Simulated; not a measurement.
# Stack of 1T-CdCl2 under 1T-PtTe2, shifted by two thirds of the diagonal in a perpendicular field

Aim: how the stack of 1T-CdCl2 under 1T-PtTe2, shifted by two thirds of the diagonal screens a field along its normal, and what the field does to its bands. A positive field points along +c.

Program: an electronic-structure code. Level of theory: plane-wave DFT, PBE-D3(BJ), built-in PAW. Results are calculated unless marked as measured.

## Step 1: Set-up

The cell holds 6 atoms: 2 Cl, 1 Cd, 2 Te and 1 Pt. Its edges and angles: a = 3.965 Å, b = 3.965 Å, c = 45.837 Å, α = 90.0°, β = 90.0°, γ = 120.0°. Regions: layer 1: 1T-CdCl2, 3 atoms (2 Cl and 1 Cd); layer 2: 1T-PtTe2, 3 atoms (2 Te and 1 Pt). Vacuum lies along c.

## Step 2: Relaxation

The starting cell is a guess, so the in-plane lattice and the atoms are relaxed first, with the slab cut off from its images along the normal.

Contents of input.yaml:

```yaml
crystal:
  lattice:
    - [3.965, 0.0, 0.0]
    - [-1.9825, 3.433790726, 0.0]
    - [0.0, 0.0, 45.8371811586]
  atoms:
    - { symbol: Cl, position: [0.6666666667, 0.3333333333, 0.4188739254] }
    - { symbol: Cd, position: [0.0, 0.0, 0.4383870623] }
    - { symbol: Cl, position: [0.3333333333, 0.6666666667, 0.4579001992] }
    - { symbol: Te, position: [0.3333333333, 0.6666666667, 0.5277125201] }
    - { symbol: Pt, position: [0.6666666667, 0.3333333333, 0.5544192973] }
    - { symbol: Te, position: [0.0, 0.0, 0.5811260746] }
  periodic: [true, true, false]
kpoints:
  mp_grid: { grid: [12, 12, 1] }
hamiltonian:
  xc: pbe
  dispersion: d3bj
scf:
  occupations: { method: fermi_dirac, width: 0.05 }
  convergence: { dr2_threshold: 1.0e-09 }
relax:
  f_tol: 0.004
  max_steps: 90
  cell: {}
output:
  write_potential: true
  write_density: true
  volumetric_format: npy
```

Command:

```console
$ dft run input.yaml --threads 2 --pin off --max-ram 4096MiB --backend cpu --events-out ev --progress --plain --runs-dir out
```

Numbers of over 12 decimals in the logs are rounded to 6 here.

Log:

```text
Warning: relax.cell: scf.convergence.dr2_threshold = 1e-9 eV is looser than the 1.97332533355e-10 eV advised for a relaxation that steers and ends on the stress (1e-10 eV for each atom of the cell: 6, times the square of relax.cell.stress_2d_tol = 0.05 N/m over 17.4 Å (the atoms' height at the walk's start and 5 Å past either face), 2.867e-2 GPa, over a crystal's default 0.05). What an SCF threshold leaves in a stress goes as its square root, and in the free energy as the threshold itself, and one threshold admits the most on a small cell: [figures from the program's tests cut] Set scf.convergence.dr2_threshold to 1.97332533355e-10 eV or tighter. [rest of the remark cut]
Engine: dft, aarch64-unknown-linux-gnu
Pseudopotentials: kind: paw
Pseudopotential: Cl, paw, valence charge 7, recommended cutoff 420 eV (normal), Cl.paw
Pseudopotential: Cd, paw, valence charge 20, recommended cutoff 420 eV (normal), Cd.paw
Pseudopotential: Te, paw, valence charge 16, recommended cutoff 420 eV (normal), Te.paw
Pseudopotential: Pt, paw, valence charge 18, recommended cutoff 420 eV (normal), Pt.paw
Functional definition: PBE
  parameter kappa = 0.804
  parameter beta = 0.066725
  exchange = pbe_x(kappa = kappa, mu = beta*pi^2/3)
  correlation = pbe_c(beta = beta)
Crystal: 6 atoms, lattice volume = 624.072 Å³
Basis set: ecut = 420 eV, 12321 PW (Γ), exchange–correlation on 54×54×640 points (8 copies of the dense FFT grid, shifted against one another)
Bands: 51, of which v1, the nominal top of the filled ones, is band 42 counted from 1 (41 counted from 0)
Symmetry: 6 space group operations
Space group: P3m1 (ITA 156), of the structure as read, at distance tolerance 8.5e-5 Å
k-points: 19 of 144 (time reversal used)
Non-local potential: Cl, projectors of the file, l = 0: 2, l = 1: 2, l = 2: 2
Non-local potential: Cd, projectors of the file, l = 0: 3, l = 1: 2, l = 2: 2, l = 3: 1
Non-local potential: Te, projectors of the file, l = 0: 2, l = 1: 2, l = 2: 2, l = 3: 2
Non-local potential: Pt, projectors of the file, l = 0: 3, l = 1: 2, l = 2: 2, l = 3: 1
PAW form: soft (Blöchl's): semilocal exchange-correlation on the pseudo side does not see the compensation charge
PAW one-centre angular grid: Cl, 110 points (default); XC on 64 Gauss nodes
PAW one-centre angular grid: Cd, 590 points (default); XC on 64 Gauss nodes
PAW one-centre angular grid: Te, 590 points (default); XC on 64 Gauss nodes
PAW one-centre angular grid: Pt, 590 points (default); XC on 64 Gauss nodes
Initial density: superposition of atomic densities (neutral atoms: chi_scale 0, normalization atom), corrected by the library's trained network
Initial wavefunctions: pseudopotential atomic-orbital guess
Functional: x = pbe(κ = 0.804, μ = 0.219515), c = pbe(β = 0.066725)
SCF iter   1: F=—  HF=-36900.294297 eV  |F-HF|=—  |Δ(HF+E_count)|=         —  Δρ=1.19e-3  dr2=6.34e-2  ethr=1.77e-3  ⟨swp⟩=16.6  Hψ=6491  notcnv=0  defer=18
preconditioner: auto → Resta (q_TF=auto, 1.953 Å⁻¹)  ε∞=1.9  [insulator: Δε(μ)=0.663 eV  Ē_g=11.013 eV  σ=0.050 eV  W_gap=1.00  n_scr=82 (ndim 8)  ℏωp=10.3 eV  f_vac=0.760  D(μ)=0.01/eV (n_scr^D=0)  ε∞_Penn≈1.9  vacuum switching on, ρ_ref=8.8e-3 e/Å³]
SCF iter   2: F=—  HF=-36900.291205 eV  |F-HF|=—  |Δ(HF+E_count)|=   3.09e-3  Δρ=1.14e-3  dr2=7.28e-2  ethr=7.55e-5  ⟨swp⟩=4.8  Hψ=2555  notcnv=0  defer=54
SCF iter   3: F=—  HF=-36900.288166 eV  |F-HF|=—  |Δ(HF+E_count)|=   3.04e-3  Δρ=6.56e-4  dr2=4.31e-2  ethr=7.55e-5  ⟨swp⟩=4.5  Hψ=1553  notcnv=0  defer=54
SCF iter   4: F=—  HF=-36900.284584 eV  |F-HF|=—  |Δ(HF+E_count)|=   3.58e-3  Δρ=3.03e-4  dr2=6.48e-3  ethr=5.13e-5  ⟨swp⟩=2.7  Hψ=1468  notcnv=0  defer=48
SCF iter   5: F=—  HF=-36900.284025 eV  |F-HF|=—  |Δ(HF+E_count)|=   5.59e-4  Δρ=1.30e-4  dr2=3.13e-4  ethr=7.72e-6  ⟨swp⟩=3.0  Hψ=1508  notcnv=0  defer=48
SCF iter   6: F=—  HF=-36900.284071 eV  |F-HF|=—  |Δ(HF+E_count)|=   4.60e-5  Δρ=7.52e-5  dr2=5.31e-5  ethr=3.73e-7  ⟨swp⟩=3.2  Hψ=1832  notcnv=0  defer=48
SCF iter   7: F=—  HF=-36900.284023 eV  |F-HF|=—  |Δ(HF+E_count)|=   4.76e-5  Δρ=2.91e-5  dr2=3.92e-6  ethr=6.32e-8  ⟨swp⟩=3.0  Hψ=1586  notcnv=0  defer=48
SCF iter   8: F=—  HF=-36900.284131 eV  |F-HF|=—  |Δ(HF+E_count)|=   1.07e-4  Δρ=1.08e-5  dr2=1.17e-6  ethr=4.67e-9  ⟨swp⟩=3.0  Hψ=2005  notcnv=0  defer=49
SCF iter   9: F=—  HF=-36900.284130 eV  |F-HF|=—  |Δ(HF+E_count)|=   1.03e-8  Δρ=4.32e-6  dr2=1.29e-7  ethr=1.39e-9  ⟨swp⟩=2.9  Hψ=1826  notcnv=0  defer=49
SCF iter  10: F=—  HF=-36900.284131 eV  |F-HF|=—  |Δ(HF+E_count)|=   5.20e-8  Δρ=1.41e-6  dr2=1.60e-8  ethr=1.53e-10  ⟨swp⟩=3.0  Hψ=1925  notcnv=0  defer=49
SCF iter  11: F=—  HF=-36900.284131 eV  |F-HF|=—  |Δ(HF+E_count)|=  9.46e-10  Δρ=4.60e-7  dr2=1.17e-9  ethr=1.91e-11  ⟨swp⟩=3.1  Hψ=1997  notcnv=0  defer=49
SCF iter  12: F=-36900.284131 eV  HF=-36900.284131 eV  |F-HF|=6.62e-10  |Δ(HF+E_count)|=   1.48e-9  Δρ=1.79e-7  dr2=6.16e-10  ethr=1.19e-12  ⟨swp⟩=11.8  Hψ=7073  notcnv=0
SCF 1 converged in 12 iterations: F = -36900.284131 eV  dr2 = 6.16e-10
  greatest PAW one-centre occupation: 1.000 electrons in one spin orbital (limit 2), on the Cd atom at site 1 (counted from 0), in its partial waves of l = 0
relax step   1: F+E_penalty+E_count = -36900.28413055 eV  Δ(F+E_penalty+E_count) = +0.000e0 eV  max|allowed force component| = 3.411e0 eV/Å  Δτ_max = 0.0000 Å  P = +17.825 N/m  Ω = 624.072 Å³  fix = [c, alpha, beta]  reactions: c +0.000 N/m  (12 SCF iters, accepted)
Crystal: 6 atoms, lattice volume = 637.850 Å³
Basis set: ecut = 420 eV, 12561 PW (Γ), exchange–correlation on 54×54×640 points (8 copies of the dense FFT grid, shifted against one another)
Initial density: handed on by an earlier stage of this run
Initial wavefunctions: those handed on with the density
iter 1 solved again at ethr=1.86e-4 eV; its pass at ethr=3.10e-3 eV (dr2=1.56e-1 eV) is discarded
SCF iter   1: F=—  HF=-36901.511977 eV  |F-HF|=—  |Δ(HF+E_count)|=         —  Δρ=3.83e-3  dr2=1.59e-1  ethr=1.86e-4  ⟨swp⟩=4.8  Hψ=6217  notcnv=0
preconditioner: auto → Resta (q_TF=auto, 1.946 Å⁻¹)  ε∞=1.9  [insulator: Δε(μ)=0.666 eV  Ē_g=10.672 eV  σ=0.050 eV  W_gap=1.00  n_scr=94 (ndim 8)  ℏωp=10.2 eV  f_vac=0.753  D(μ)=0.01/eV (n_scr^D=0)  ε∞_Penn≈1.9  vacuum switching on, ρ_ref=8.3e-3 e/Å³]
SCF iter   2: F=—  HF=-36901.508498 eV  |F-HF|=—  |Δ(HF+E_count)|=   3.48e-3  Δρ=2.83e-3  dr2=3.09e-1  ethr=1.86e-4  ⟨swp⟩=5.7  Hψ=2166  notcnv=0  defer=13
SCF iter   3: F=—  HF=-36901.494074 eV  |F-HF|=—  |Δ(HF+E_count)|=   1.44e-2  Δρ=1.90e-3  dr2=1.45e-1  ethr=1.86e-4  ⟨swp⟩=4.9  Hψ=1665  notcnv=0  defer=35
[...]
relax step   5: F+E_penalty+E_count = -36902.33178697 eV  Δ(F+E_penalty+E_count) = -1.629e-1 eV  max|allowed force component| = 1.899e-1 eV/Å  Δτ_max = 0.1971 Å  P = -0.861 N/m  Ω = 635.071 Å³  energy of the carried Pulay correction = -6.161e-4 eV  fix = [c, alpha, beta]  reactions: c -0.000 N/m  (12 SCF iters, accepted)
[...]
relax step   6: F+E_penalty+E_count = -36902.42278331 eV  Δ(F+E_penalty+E_count) = -9.100e-2 eV  max|allowed force component| = 1.870e-1 eV/Å  Δτ_max = 0.1949 Å  P = -0.656 N/m  Ω = 622.299 Å³  energy of the carried Pulay correction = +1.004e-4 eV  fix = [c, alpha, beta]  reactions: c -0.000 N/m  (12 SCF iters, accepted)
[...]
relax step   7: F+E_penalty+E_count = -36902.45153476 eV  Δ(F+E_penalty+E_count) = -2.875e-2 eV  max|allowed force component| = 8.030e-2 eV/Å  Δτ_max = 0.1915 Å  P = +0.054 N/m  Ω = 616.599 Å³  energy of the carried Pulay correction = +4.248e-4 eV  fix = [c, alpha, beta]  reactions: c +0.000 N/m  (13 SCF iters, accepted)
[...]
relax step   8: F+E_penalty+E_count = -36902.45246132 eV  Δ(F+E_penalty+E_count) = -9.266e-4 eV  max|allowed force component| = 9.552e-3 eV/Å  Δτ_max = 0.0171 Å  P = -0.015 N/m  Ω = 614.741 Å³  energy of the carried Pulay correction = +5.312e-4 eV  fix = [c, alpha, beta]  reactions: c -0.000 N/m  (9 SCF iters, accepted)
[...]
relax step   9: F+E_penalty+E_count = -36902.45247908 eV  Δ(F+E_penalty+E_count) = -1.776e-5 eV  max|allowed force component| = 7.866e-4 eV/Å  Δτ_max = 0.0038 Å  P = +0.002 N/m  Ω = 614.788 Å³  energy of the carried Pulay correction = +5.285e-4 eV  fix = [c, alpha, beta]  reactions: c +0.000 N/m  (8 SCF iters, accepted)
Initial wavefunctions: pseudopotential atomic-orbital guess (no wavefunctions were taken with the density)
iter 1 solved again at ethr=1.97e-6 eV; its pass at ethr=3.10e-3 eV (dr2=1.65e-3 eV) is discarded
SCF iter   1: F=—  HF=-36902.451878 eV  |F-HF|=—  |Δ(HF+E_count)|=         —  Δρ=1.42e-5  dr2=2.26e-7  ethr=1.97e-6  ⟨swp⟩=5.3  Hψ=10151  notcnv=0  defer=1
eigensolver tolerance schedule: the retry pair's looser diagonalisation over-reported the residual by 7316.73 of it (diagonalisation noise at an unbounded share of the residual, at the tolerance the schedule requests for it); recorded, not acted on — ethr = c·dr2/N_el stays at c = 1.0e-1
preconditioner: auto → Resta (q_TF=auto, 1.958 Å⁻¹)  ε∞=2.0  [insulator: Δε(μ)=0.508 eV  Ē_g=10.542 eV  σ=0.050 eV  W_gap=0.99  n_scr=82 (ndim 8)  ℏωp=10.4 eV  f_vac=0.724  D(μ)=0.01/eV (n_scr^D=0)  ε∞_Penn≈2.0  vacuum switching on, ρ_ref=8.1e-3 e/Å³]
SCF iter   2: F=—  HF=-36902.451988 eV  |F-HF|=—  |Δ(HF+E_count)|=   1.10e-4  Δρ=6.86e-6  dr2=6.77e-8  ethr=2.69e-10  ⟨swp⟩=5.7  Hψ=3487  notcnv=0
SCF iter   3: F=—  HF=-36902.451988 eV  |F-HF|=—  |Δ(HF+E_count)|=   3.97e-8  Δρ=2.64e-6  dr2=1.89e-8  ethr=8.06e-11  ⟨swp⟩=2.6  Hψ=1464  notcnv=0
SCF iter   4: F=—  HF=-36902.451988 eV  |F-HF|=—  |Δ(HF+E_count)|=   9.17e-9  Δρ=1.37e-6  dr2=2.82e-8  ethr=2.25e-11  ⟨swp⟩=2.9  Hψ=2013  notcnv=0
SCF iter   5: F=—  HF=-36902.451988 eV  |F-HF|=—  |Δ(HF+E_count)|=   3.10e-9  Δρ=3.21e-7  dr2=4.55e-9  ethr=2.25e-11  ⟨swp⟩=2.7  Hψ=1407  notcnv=0
SCF iter   6: F=-36902.451988 eV  HF=-36902.451988 eV  |F-HF|=1.67e-10  |Δ(HF+E_count)|=  2.69e-10  Δρ=2.21e-7  dr2=5.95e-10  ethr=1.19e-12  ⟨swp⟩=18.9  Hψ=8068  notcnv=0
SCF 10 converged in 6 iterations: F = -36902.451988 eV  dr2 = 5.95e-10
relax step  10: F+E_penalty+E_count = -36902.45198777 eV  Δ(F+E_penalty+E_count) = +4.913e-4 eV  max|allowed force component| = 7.902e-4 eV/Å  Δτ_max = 0.0000 Å  P = -0.002 N/m  Ω = 614.788 Å³  fix = [c, alpha, beta]  reactions: c -0.000 N/m  stress off target by 1.70e-3 N/m on what of the cell is left free  SCF on the basis re-selected at this cell (its energy is not comparable with the rows above)  (6 SCF iters)
basis re-selected at this cell: Δ(F+E_penalty+E_count) = +4.913e-4 eV, ΔP = -0.003 N/m vs the last step (what re-selecting the basis moved, of the pressure what is left beyond the Pulay correction that the steps carried, after the strain that the cell walked since its last selection, with what the two solves' SCF thresholds leave and, on support functions, any second-order correction that the steps lacked; it is no m [...]
WARN: The output density's exchange-correlation potential varies sharply where the density is thin. Do not read a vacuum level from v_tot or v_xc, or from such a field of the output density. On a cell that repeats whose density bears no net charge and no dipole along the vacuum's axis use v_es (v_loc + v_h of the components); under efield.dipole_correction with no amplitude use v_es + v_field, which holds any externa [...]
SCF converged after 6 iterations
Free energy (F): -36902.451988 eV
Harris-Foulkes:  -36902.451988 eV  (|F-HF|=1.67e-10)
Internal energy: -36902.451729 eV  (E = F + TS)
E sigma→0 (E₀):  -36902.451858 eV
Entropy (-TS):   -0.000259 eV (-0.043 meV/atom)
Fermi energy:    -4.348644 eV
--- Per-component energies (eV) ---
  E_band       = -2561.436105
  E_kinetic    = 1825.983756
  E_local      = -368582.673706  (includes V_loc(G=0)·N_el)
  E_nonlocal   = -329.219051
  E_hartree    = 183543.318110
  E_xc         = -900.618981
  E_vxc        = -975.735280  (∫ρ·V_xc dr)
  E_paw        = -24182.935619  (= ΣΔE_a)
  E_vpaw       = -1586.423911  (= ΣTr[D̂ρ^β])
  E_aug_tail   = 0.000004  (compensation charges beyond the density's cutoff)
  E_ewald      = 171725.425223
  E_disp       = -1.731466  (pairwise vdW)
  E_smearing   = -0.000259  (= −TS)
  E_closure    = 0.000000  (closes the sum)
  Σ components = -36902.451988   (vs F -36902.451988, Δ=0.00e0)
--- Forces (eV/Å), atoms counted from 1 ---
  atom   1  Cl     0.00000000    -0.00000000    -0.00021884
  atom   2  Cd     0.00000000     0.00000000    -0.00079048
  atom   3  Cl     0.00000000     0.00000000     0.00025039
  atom   4  Te     0.00000000     0.00000000     0.00049903
  atom   5  Pt     0.00000000    -0.00000000     0.00032631
  atom   6  Te     0.00000000    -0.00000000    -0.00006779
  max |Σ_I F_I| component: 1.39e-6 eV/Å
--- 2D stress c σ (N/m, compression-positive) ---
       -0.001700      -0.000000       0.000000
       -0.000000      -0.001700       0.000000
        0.000000       0.000000      -0.000000
  P = ½ c Tr σ = -0.0017 N/m
--- Band table (eV; the first three rows and the last of 19) ---
  k-point 0: bands = [... 38 lower, -6.7601, -5.5213, -4.5966, -4.5966, -4.0887, -2.2533, -2.2533, -1.8271, ... 5 higher]
  k-point 1: bands = [... 38 lower, -6.8819, -5.3959, -4.8835, -4.6581, -3.9145, -2.8240, -2.3811, -1.6061, ... 5 higher]
  k-point 2: bands = [... 38 lower, -7.2156, -5.4257, -5.1293, -4.8901, -3.7117, -3.5162, -2.5904, -1.1136, ... 5 higher]
  k-point 18: bands = [... 38 lower, -7.8681, -7.3992, -6.3919, -6.3647, -3.7110, -3.6857, -2.7196, -0.4795, ... 5 higher]
  the weakly bound empty levels are not read free of the cell's end (no_gap_told)
--- Relaxed structure (9 steps of the walk, 9 accepted, 1 SCFs on fresh bases) ---
  F+E_penalty+E_count = -36902.45198777 eV   max|allowed force component| = 7.902e-4 eV/Å   (the final SCF, on the basis selected at the relaxed cell)
  cell:  # Å, volume = 614.7880 Å³
    - [3.935396, 0, 0]
    - [-1.967698, 3.408153, 0]
    - [0, 0, 45.8371811586]
  atoms:
    - { symbol: Cl, position: [0.666667, 0.333333, 0.393333] }
    - { symbol: Cd, position: [-2.1198996045578684e-17, 0, 0.424083] }
    - { symbol: Cl, position: [0.333333, 0.666667, 0.454839] }
    - { symbol: Te, position: [0.333333, 0.666667, 0.537597] }
    - { symbol: Pt, position: [0.666667, 0.333333, 0.568705] }
    - { symbol: Te, position: [2.7767691666175295e-17, 0, 0.599862] }
```

Elapsed: 5.2 min, on 2 threads of Arm Neoverse V2, shared host; peak memory 1.1 GiB; 10 min of CPU time.

Relaxation path:

```csv
step,energy less that of the first step (eV),largest force component (eV/Å),volume (Å³)
1,0.0000,3.4105,624.07
2,-1.2006,1.7943,637.85
3,-1.6383,0.9942,644.72
4,-1.8848,0.4493,643.31
5,-2.0477,0.1899,635.07
6,-2.1387,0.1870,622.30
7,-2.1674,0.0803,616.60
8,-2.1683,0.0096,614.74
9,-2.1683,0.0008,614.79
10*,-2.1679,0.0008,614.79
```

Relaxation steps marked * repeat the geometry before them on a plane-wave basis chosen anew for their cell, so energy and pressure can jump there.

The run keeps the 6 symmetry operations that it works with, so distortions that break them were not tested.

```csv
cell as run,before,after,change
a (Å),3.965,3.935,-0.7 %
b (Å),3.965,3.935,-0.7 %
```

The atoms that moved most (Å, along periodic axes as changes of fractional coordinates times the final cell, across vacuum about the mean position):

```
atom     dx     dy      dz  length
 Cl1  0.000  0.000  -1.171   1.171
 Te6  0.000  0.000   0.859   0.859
 Cd2  0.000  0.000  -0.656   0.656
 Pt5  0.000  0.000   0.655   0.655
 Te4  0.000  0.000   0.453   0.453
 Cl3  0.000  0.000  -0.140   0.140
```

The relaxed structure:

```xyz
6
Lattice="3.9354 0.0000 0.0000 -1.9677 3.4082 0.0000 0.0000 0.0000 45.8372" Properties=species:S:1:pos:R:3
Cl    1.9677    1.1361   18.0293
Cd    0.0000    0.0000   19.4388
Cl    0.0000    2.2721   20.8485
Te    0.0000    2.2721   24.6419
Pt    1.9677    1.1361   26.0678
Te    0.0000    0.0000   27.4960
```

Numbers from this step:

```yaml
energy_at_zero_smearing: -36902.4519 eV
```

The lattice constant a goes from 3.965 to 3.935 Å.

[end of part 1 of 2]

[Logs are printed without paths, hosts, clocks, repeated set-up lines and the standing remarks that a program may print on its own settings, such as how far it seeks lower states.]

[Hosts, paths, dates, database ids (printed as entryN), source tags and the programs' standing remarks are cut or masked in the printed files.]

[Maps of the electrostatic potential energy from the program leave out the sawtooth potential of an applied field or a dipole correction, so their vacuum need not be flat; planar profiles and work functions include it.]
